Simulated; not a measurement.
```json
{"subject": "Is W-Zn stack of (111) layers a stable metal?", "lattice_ang": [[2.6312, -0.0, -0.0], [-1.3156, 2.2787, -0.0], [-0.0, -0.0, 28.3331]], "atoms": [["W", 1.0, 1.0, 0.1923], ["Zn", 0.3333, 0.6667, 0.2759]], "method": "DFT PBEsol, scalar-relativistic, plane waves, PAW; PAW set soft_1", "program": "unnamed code", "settings_of_one_run": "cutoff 420 eV, 9×9×1 k-mesh, Methfessel-Paxton occupations, smearing width 0.2 eV, 3×3×1 q-mesh, PAW set soft 1", "cost": "6 runs, 2.5 min in all on 4 threads of Arm Neoverse V1, shared host (the runs of this entry)", "notes": "Values taken over the cell’s volume include its vacuum. The program’s warnings: vibrations at or below zero. No spin–orbit coupling, which matters for W. The structure is a hand-built model. The structure was built by hand as an ordered model, and its stability against other phases was not tested.", "results": {"phonon_run_of_the_rows_without_a_label_of_their_own": "PBEsol, q 3×3×1, k 9×9×1", "softest_mode_on_the_q_mesh": "-116 cm⁻¹ at q = (-0.333, -0.333, 0)", "highest_frequency_solved_or_plainly_interpolated": "235 cm⁻¹"}}
```

[Logs are printed without paths, hosts, clocks, repeated set-up lines and the standing remarks that a program may print on its own settings, such as how far it seeks lower states.]

[Hosts, paths, dates, database ids (printed as entryN), source tags and the programs' standing remarks are cut or masked in the printed files.]
